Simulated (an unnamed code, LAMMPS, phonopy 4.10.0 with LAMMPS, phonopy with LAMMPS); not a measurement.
# Na2ICl (R-3m): interatomic potentials against DFT phonons, part 3 of 3

Aim: how well do published interatomic potentials give the phonons of Na2ICl (R-3m)?

unnamed code; DFT PBE, scalar-relativistic, plane waves, PAW (first level; the others are named where they enter).

So far. Step 10 (The two compared: unnamed-code PBE and LAMMPS embedded-ion …): The two meshes share Γ alone, where the optical modes differ by 133.9 cm⁻¹ at most.

The structure was built from a prototype and need not be the compound's stable phase.

**14. Displaced cells, LAMMPS embedded-ion method (alkali halides)**

Input file forces.py:

```python
import os
import numpy as np
from ase.io import read, write
from ase.calculators.lammpslib import LAMMPSlib
from glob import glob

def calculator(label):
    return LAMMPSlib(lmpcmds=['pair_style eim', 'pair_coeff * * Na Cl Id ffield.eim Na Cl Id'],
                     atom_types={'Na': 1, 'Cl': 2, 'I': 3}, lammps_header=['units metal', 'atom_style charge', 'atom_modify map array sort 0 0'], log_file=label + '.lammps', keep_alive=True)

forces = []
for name in sorted(glob('POSCAR-*')):
    atoms = read(name, format='vasp')
    atoms.calc = calculator(name.replace('POSCAR', 'disp'))
    forces.append(atoms.get_forces())
    print(name, 'energy', round(atoms.get_potential_energy(), 6), 'eV  largest force', round(float(abs(forces[-1]).max()), 5), 'eV/A', flush=True)
np.save('forces.npy', np.array(forces))
```

Input file POSCAR:

```
Na Cl I 
 1.0000000000000000
     2.1656067980322020    1.2503136844694431    7.0855397970589991
    -2.1656067980321998    1.2503136844694418    7.0855397970589982
     0.0000000000000000   -2.5006273189388843    7.0855398058819938
 Na  Cl  I  
   2   1   1
Direct
  0.7375462000000003  0.7375461999999999  0.7375461999999998
  0.2624538000000001  0.2624538000000000  0.2624538000000000
  0.0000000000000000 -0.0000000000000000 -0.0000000000000000
  0.5000000000000000  0.5000000000000000  0.4999999999999999
```

Input file displace.py:

```python
import phonopy
from phonopy.interface.calculator import read_crystal_structure, write_supercells_with_displacements

cell, info = read_crystal_structure('POSCAR', interface_mode='vasp')
ph = phonopy.Phonopy(cell, supercell_matrix=[3, 3, 3], primitive_matrix='P')
ph.generate_displacements(distance=0.02)
write_supercells_with_displacements('vasp', ph.supercell, ph.supercells_with_displacements)
ph.save('phonopy_disp.yaml')
print(len(ph.supercells_with_displacements), 'displaced supercells of', len(ph.supercell), 'atoms')
```

The run is started by

```
python displace.py
python forces.py
```

The largest force components lie between 0.070 and 0.14 eV/Å.

**15. Force constants by phonopy, LAMMPS embedded-ion method (alkali halides)**

Input file phonons.py:

```python
import numpy as np
import phonopy

ph = phonopy.load('phonopy_disp.yaml', produce_fc=False, is_nac=False)
f = np.load('forces.npy')
ph.forces = f - f.mean(axis=1, keepdims=True)
ph.produce_force_constants()
ph.symmetrize_force_constants()
ph.run_mesh([3, 3, 3], is_gamma_center=True)
for q, w, x in zip(ph.mesh.qpoints, ph.mesh.weights, ph.mesh.frequencies):
    print('q', np.round(q, 4), 'weight', w, 'THz', np.round(x, 3))
ph.run_mesh([15, 15, 15], is_gamma_center=True)
ph.run_thermal_properties(temperatures=[100, 300], cutoff_frequency=0.05)
for t, F, S, C in zip(*ph.thermal_properties.thermal_properties):
    print(f'T {t:.0f} K  F {F:.3f} kJ/mol  S {S:.3f} J/K/mol  Cv {C:.3f} J/K/mol')
```

The run is started by

```
python phonons.py
```

Numbers from this step:

* mean frequency: 187.7 cm⁻¹
* Debye temperature (second moment): 364 K
* logarithmic mean frequency: 176.8 cm⁻¹
* highest optical zone-centre mode (no LO-TO term): 269.2 cm⁻¹
* lowest optical zone-centre mode: 120.0 cm⁻¹
* lowest mode on the q mesh (acoustic ones at the zone centre apart): 49.95 cm⁻¹
* zero-point energy per atom: 34.9 meV
* heat capacity at 300 K: 23.20 J/(mol atoms K)
* vibrational entropy at 300 K: 29.96 J/(mol atoms K)

No LO-TO term; unit eigenvectors of the mass-weighted matrix. Modes at Γ, with each element's share of the kinetic energy:

| mode | frequency (cm⁻¹) | Na % | Cl % | I % |
| --- | --- | --- | --- | --- |
| 1 | 0.0 | 22 | 17 | 61 |
| 2 | 0.0 | 22 | 17 | 61 |
| 3 | 0.0 | 22 | 17 | 61 |
| 4 | 120.0 | 20 | 42 | 38 |
| 5 | 120.0 | 20 | 42 | 38 |
| 6 | 189.5 | 65 | 2 | 32 |
| 7 | 194.6 | 100 | 0 | 0 |
| 8 | 194.6 | 100 | 0 | 0 |
| 9 | 229.3 | 58 | 41 | 1 |
| 10 | 229.3 | 58 | 41 | 1 |
| 11 | 230.1 | 100 | 0 | 0 |
| 12 | 269.2 | 13 | 81 | 7 |

Frequencies (cm⁻¹) at each irreducible wavevector; negative means imaginary. Frequencies by wavevector:

| q (fractions) | star | mode 1 | mode 2 | mode 3 | mode 4 | mode 10 | mode 11 | mode 12 |
| --- | --- | --- | --- | --- | --- | --- | --- | --- |
| 0 0 0 | 1 | 0 | 0 | 0 | 120 | 229.3 | 230.1 | 269.2 |
| 0.3333 0 0 | 6 | 91.64 | 94.93 | 151 | 161.1 | 233.8 | 253.3 | 255.2 |
| 0.3333 0.3333 0 | 6 | 79.77 | 93.11 | 148.9 | 153.6 | 236.8 | 251.7 | 259.2 |
| -0.3333 0.3333 0 | 6 | 91.18 | 153.8 | 160.9 | 196.2 | 248.1 | 252 | 253.9 |
| 0.3333 0.3333 0.3333 | 2 | 49.95 | 49.95 | 89.34 | 103.1 | 227.8 | 235.3 | 263.9 |
| 0.6667 0.3333 0.3333 | 6 | 91.32 | 100.9 | 144.9 | 147.2 | 239.8 | 248.7 | 255.8 |

Phonopy, no LO-TO term. The phonon branches at the labelled points (cm⁻¹):

| point | branch 1 | branch 2 | branch 3 | branch 4 | branch 9 | branch 10 | branch 11 | branch 12 |
| --- | --- | --- | --- | --- | --- | --- | --- | --- |
| Γ | 0 | 0 | 0 | 120 | 229 | 229 | 230 | 269 |
| halfway | 38 | 38 | 69 | 110 | 228 | 228 | 234 | 266 |
| T | 63 | 63 | 94 | 94 | 227 | 227 | 237 | 262 |
| halfway | 88 | 102 | 126 | 138 | 231 | 238 | 247 | 255 |
| H2 | 89 | 155 | 156 | 196 | 227 | 247 | 252 | 254 |
| jump to H0 | 89 | 155 | 156 | 196 | 227 | 247 | 252 | 254 |
| halfway | 99 | 132 | 174 | 184 | 226 | 248 | 248 | 254 |
| L | 106 | 109 | 163 | 178 | 235 | 236 | 246 | 257 |
| halfway | 74 | 78 | 132 | 140 | 232 | 232 | 246 | 260 |
| Γ | 0 | 0 | 0 | 120 | 229 | 229 | 230 | 269 |
| halfway | 76 | 97 | 147 | 153 | 233 | 241 | 245 | 259 |
| S0 | 90 | 156 | 158 | 196 | 225 | 247 | 252 | 254 |
| jump to S2 | 90 | 156 | 158 | 196 | 225 | 247 | 252 | 254 |
| halfway | 84 | 127 | 163 | 179 | 228 | 244 | 255 | 259 |
| F | 82 | 108 | 164 | 166 | 232 | 243 | 258 | 261 |
| halfway | 69 | 75 | 136 | 138 | 232 | 234 | 244 | 261 |
| Γ | 0 | 0 | 0 | 120 | 229 | 229 | 230 | 269 |

The phonon density of states has structure finer than the step of the table below, so its rows give means over 10 cm⁻¹, whole bins alone (the curve runs from -10 to 287 cm⁻¹). Peaks (cm⁻¹: height): Cl 255.5: 0.107; I 87.2: 0.0519, 122.7: 0.0213, 162.0: 0.0214, 206.9: 0.0136; Na 199.4: 0.129, 231.2: 0.142.

Phonopy on the run's constants, 15x15x15 mesh, Gaussian sigma 2.1 cm-1. Phonon density of states against wavenumber; means over each step; values in 1/cm⁻¹/cell:

| wavenumber (cm⁻¹) | Cl | I | Na |
| --- | --- | --- | --- |
| 0 | 1.3e-5 | 5.5e-5 | 1.9e-5 |
| 10 | 2.3e-5 | 7.4e-5 | 2.5e-5 |
| 20 | 1.5e-4 | 5.8e-4 | 2.0e-4 |
| 30 | 2.4e-4 | 9.3e-4 | 3.1e-4 |
| 40 | 6.0e-4 | 0.00247 | 7.8e-4 |
| 50 | 7.4e-4 | 0.00340 | 9.4e-4 |
| 60 | 0.00116 | 0.00667 | 0.00155 |
| 70 | 0.00143 | 0.00988 | 0.00188 |
| 80 | 0.00283 | 0.0261 | 0.00338 |
| 90 | 0.00385 | 0.0489 | 0.00449 |
| 100 | 0.00227 | 0.0285 | 0.00294 |
| 110 | 0.00268 | 0.0242 | 0.00334 |
| 120 | 0.00474 | 0.0182 | 0.00436 |
| 130 | 0.00672 | 0.0164 | 0.00612 |
| 140 | 0.00775 | 0.0141 | 0.00746 |
| 150 | 0.0101 | 0.0151 | 0.0107 |
| 160 | 0.0165 | 0.0183 | 0.0184 |
| 170 | 0.0143 | 0.0159 | 0.0208 |
| 180 | 0.00968 | 0.00842 | 0.0299 |
| 190 | 0.00957 | 0.00768 | 0.0602 |
| 200 | 0.0100 | 0.0108 | 0.114 |
| 210 | 0.0101 | 0.00886 | 0.0597 |
| 220 | 0.00908 | 0.00103 | 0.0321 |
| 230 | 0.0186 | 0.00327 | 0.101 |
| 240 | 0.0275 | 0.00277 | 0.0568 |
| 250 | 0.0682 | 0.00370 | 0.0396 |
| 260 | 0.0572 | 0.00366 | 0.0175 |
| 270 | 0.00399 | 2.8e-4 | 7.2e-4 |
| 280 | 2.0e-6 | 0 | 5.0e-7 |

Harmonic thermodynamic functions per atom, summed by phonopy over a mesh off the zone centre; melting is ignored. Thermodynamic functions:

| T (K) | F_vib (meV/atom) | S (J/mol-atom/K) | C_V (J/mol-atom/K) |
| --- | --- | --- | --- |
| 0 | 34.9 | 0 | 0 |
| 50 | 34.64 | 1.925 | 4.836 |
| 100 | 32.08 | 8.328 | 14.1 |
| 200 | 16.61 | 20.9 | 21.28 |
| 300 | -10 | 29.96 | 23.2 |
| 400 | -44.72 | 36.75 | 23.94 |
| 500 | -85.7 | 42.14 | 24.3 |
| 600 | -131.7 | 46.59 | 24.49 |
| 700 | -182 | 50.37 | 24.61 |
| 800 | -236 | 53.66 | 24.69 |
| 900 | -293.1 | 56.57 | 24.74 |
| 1000 | -353.1 | 59.18 | 24.78 |

The highest optical mode at Γ goes from 183 cm⁻¹ in the first level to 269 cm⁻¹ in the same cell, which was relaxed with PBE and not with embedded-ion method (alkali halides).

**16. Side by side: unnamed-code PBE and LAMMPS embedded-ion method (alkali halides)**

Modes are paired by rank here, not by symmetry.

Numbers from this step:

- root-mean-square difference: 88.31 cm⁻¹
- largest difference: 114.2 cm⁻¹

Mode numbers are those of the first run; the acoustic modes at Γ are left out. Frequencies side by side, by row:

| q (reciprocal lattice) | mode | unnamed-code PBE (cm⁻¹) | LAMMPS embedded-ion method (alkali halides) (cm⁻¹) |
| --- | --- | --- | --- |
| 0 0 0 | 4 | 69.49 | 120 |
| 0 0 0 | 5 | 69.49 | 120 |
| 0 0 0 | 6 | 108.6 | 189.5 |
| 0 0 0 | 7 | 108.6 | 194.6 |
| 0 0 0 | 8 | 110.3 | 194.6 |
| 0 0 0 | 9 | 115 | 229.3 |
| 0 0 0 | 10 | 115 | 229.3 |
| 0 0 0 | 11 | 128 | 230.1 |
| 0 0 0 | 12 | 182.8 | 269.2 |

Differences on the mesh leave out the acoustic modes at Γ and count each listed wavevector once.

The two meshes share Γ alone, where the optical modes differ by 114.2 cm⁻¹ at most.

**17. All levels side by side**

Results are set side by side.

The reference's highest value is that of its solved modes; the CPU times of displaced-cell rows hold their relaxation where they had one. Ladder, by row:

| level | volume (Å³/atom) | highest (cm⁻¹) | mean of the real modes (cm⁻¹) | deepest imaginary point, path included (cm⁻¹; 0: none) | zero-point energy (eV/cell) | CPU time (s) | supercell |
| --- | --- | --- | --- | --- | --- | --- | --- |
| unnamed-code PBE | 28.78 | 204.2 | 103.3 | 0 | 0.07682 | 2268 | 2x2x2 |
| LAMMPS embedded-ion method (alkali halides) (own cell) | 27.93 | 287.7 | 201.3 | 0 | 0.1498 | – | 3x3x3 |
| LAMMPS embedded-ion method (alkali halides) | 28.78 | 269.2 | 187.7 | 0 | 0.1396 | – | 3x3x3 |

The highest mode spans 204.2 to 287.7 cm⁻¹ over the rows.

**18. Outcome**

```yaml
space_group_after_relaxation: R-3m
volume_per_atom: 28.8 Å³
gap_on_the_k_mesh: 3.14 eV
volume_expansion_coefficient_at_300_k_embedded_ion_method_alkali_halides: 39.8 1e-6/K
bulk_modulus_at_300_k_embedded_ion_method_alkali_halides: 72.4 GPa
lattice_thermal_conductivity_at_300_k_embedded_ion_method_alkali_halides: 10.1 W/(m K)
highest_optical_zone_centre_mode_no_lo_to_term_first_level: 182.8 cm⁻¹
lowest_mode_on_the_q_mesh_acoustic_ones_at_the_zone_centre_apart_first_level: 34.6 cm⁻¹
zero_point_energy_per_atom_first_level: 19.2 meV
heat_capacity_at_300_k_first_level: 24.4 J/(mol atoms K)
highest_frequency_dft_pbe: 204.2 cm⁻¹
highest_frequency_lammps_embedded_ion_method_alkali_halides_own_cell: 287.7 cm⁻¹
highest_frequency_lammps_embedded_ion_method_alkali_halides: 269.2 cm⁻¹
```

What this shows: In the first level's cell, LAMMPS embedded-ion method (alkali halides) misses unnamed-code PBE by 43 % of its highest frequency (root mean square, along the path where the supercells differ). Each in its own relaxed cell, LAMMPS embedded-ion method (alkali halides) misses unnamed-code PBE by 52 % of its highest frequency (root mean square, along the path where the supercells differ). With unnamed-code PBE, Na2ICl is stable on the wavevectors solved, and its spectrum reaches 204 cm⁻¹. Where modes are paired by rank, a crossing of modes can hide larger changes than these shares show. The conductivity holds three-phonon scattering in the relaxation-time approximation alone, on one supercell and mesh, none of them varied; electrons, boundaries and four-phonon events are left out. The quasi-harmonic expansion leaves out anharmonicity at fixed volume and the electrons' free energy. No LO-TO term was added to the displaced-cell results, so polar modes near Γ lack their splitting. Fitted and semiempirical models are trusted only near the systems that they were fitted to. The embedded-ion potential meets volumes and cohesive energies of alkali halides but is several times too stiff (bulk modulus 110 GPa for NaCl). Spin-orbit coupling is left out, which can matter for the heavy elements here. The structure is a hypothetical one, built on a prototype. At 300 K the volume is 1.4 % above the static minimum of the scan, which a comparison of a static cell with room-temperature data leaves out.

[Host names and launcher messages were left out of these logs when they were recorded.]

[Logs are printed without paths, hosts, clocks, repeated set-up lines and the standing remarks that a program may print on its own settings, such as how far it seeks lower states.]

[Hosts, paths, dates, database ids (printed as entryN), source tags and the programs' standing remarks are cut or masked in the printed files.]
